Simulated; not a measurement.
# Y2C monolayer: vibrational entropy S against temperature, fitted and tested on a withheld row

System: Y2C monolayer, 1 C and 2 Y in the cell. Cell as run: a = 3.549, b = 3.549, c = 28.600 Å, angles 90.0, 90.0, 120.0°, 3 atoms. From the study “Lattice dynamics of Y2C monolayer”.

Method: DFT PBE, scalar-relativistic, plane waves, PAW. Settings shared by all rows: cutoff 420 eV, 18×18×1 k-mesh, 6×6×1 q-mesh, Methfessel-Paxton occupations, smearing width 0.15 eV. Values taken over the cell's volume include its vacuum. The program's warnings: eigensolver not converged and symmetry narrowed by fft grid. In a sheet or slab the interpolated bending branch near Γ is rough, since the rotational sum rule isn't imposed. A phonon run warned that its eigensolver left some bands unconverged in a pass. The starting cell was built on a prototype and not taken from a measurement. These are harmonic frequencies at zero temperature: anharmonic shifts, linewidths and thermal expansion are left out.

Harmonic thermodynamic functions per atom, from the density of states. Interpolated from a 6×6×1 q mesh.

Results; the value marked ? is withheld:

```
temperature (K)  vibrational entropy S (J/mol-atom/K)
              0                                  0.00
            100                                  9.59
            200                                 21.08
            300                                 29.62
            400                                 36.18
            500                                 41.44
            600                                 45.82
            700                                     ?
            800                                 52.83
            900                                 55.72
           1000                                 58.31
```

**Question.** Choose a law, fit it, and give the withheld vibrational entropy S (temperature = 700 K).

**Law.** At high temperature the harmonic entropy is S = 3R [ln(T/θ₀) + 1] + b/T², with kθ₀ the geometric mean of ħω, so S − 3R ln T is a straight line in 1/T² (3R = 24.943 J/(mol K), T in K). Only rows from 300 K up are used. In symbols, S − 3R ln T = c0 + c1 (10⁴/T²), with vibrational entropy S in J/mol-atom/K.

**Fit.** Least squares on 7 rows: the means are 0.0399084 for 10⁴/T² and -113.584 for S − 3R ln T; the sums about the means are Sxx = 0.00797109 and Sxy = 0.105733. So c1 = Sxy/Sxx = 13.2646 and c0 = -113.584 − c1 × 0.0399084 = -114.113.

```
temperature (K)    10⁴/T²  S − 3R ln T  computed     fit  computed − fit
            300   0.11111    -112.6517     29.62  29.633          -0.013
            400    0.0625    -113.2675     36.18  36.164           0.016
            500      0.04    -113.5735     41.44  41.431           0.009
            600  0.027778    -113.7412     45.82  45.817           0.003
            800  0.015625    -113.9069     52.83  52.831          -0.001
            900  0.012346    -113.9549     55.72  55.726          -0.006
           1000      0.01    -113.9929     58.31  58.323          -0.013
```

The intercept is 3R (1 − ln θ₀), so θ₀ = exp(1 − c0/3R) = 264 K, or 183 cm⁻¹.

**Prediction.** At temperature = 700 K, 10⁴/T² = 0.020408, the fit gives S − 3R ln T = -113.8423, so the law predicts 49.564 J/mol-atom/K. The computed value is 49.56 J/mol-atom/K, within one unit of its last digit of the prediction. The row lies between fitted rows, so this is an interpolation.

Measured cost: 11 min on 8 threads of Arm Neoverse V2, shared host (DFPT phonons, PBE, Y2C, 3 atoms, k-mesh 18×18×1, cutoff 420 eV, q-mesh 6×6×1).

[Logs are printed without paths, hosts, clocks, repeated set-up lines and the standing remarks that a program may print on its own settings, such as how far it seeks lower states.]

[Hosts, paths, dates, database ids (printed as entryN), source tags and the programs' standing remarks are cut or masked in the printed files.]
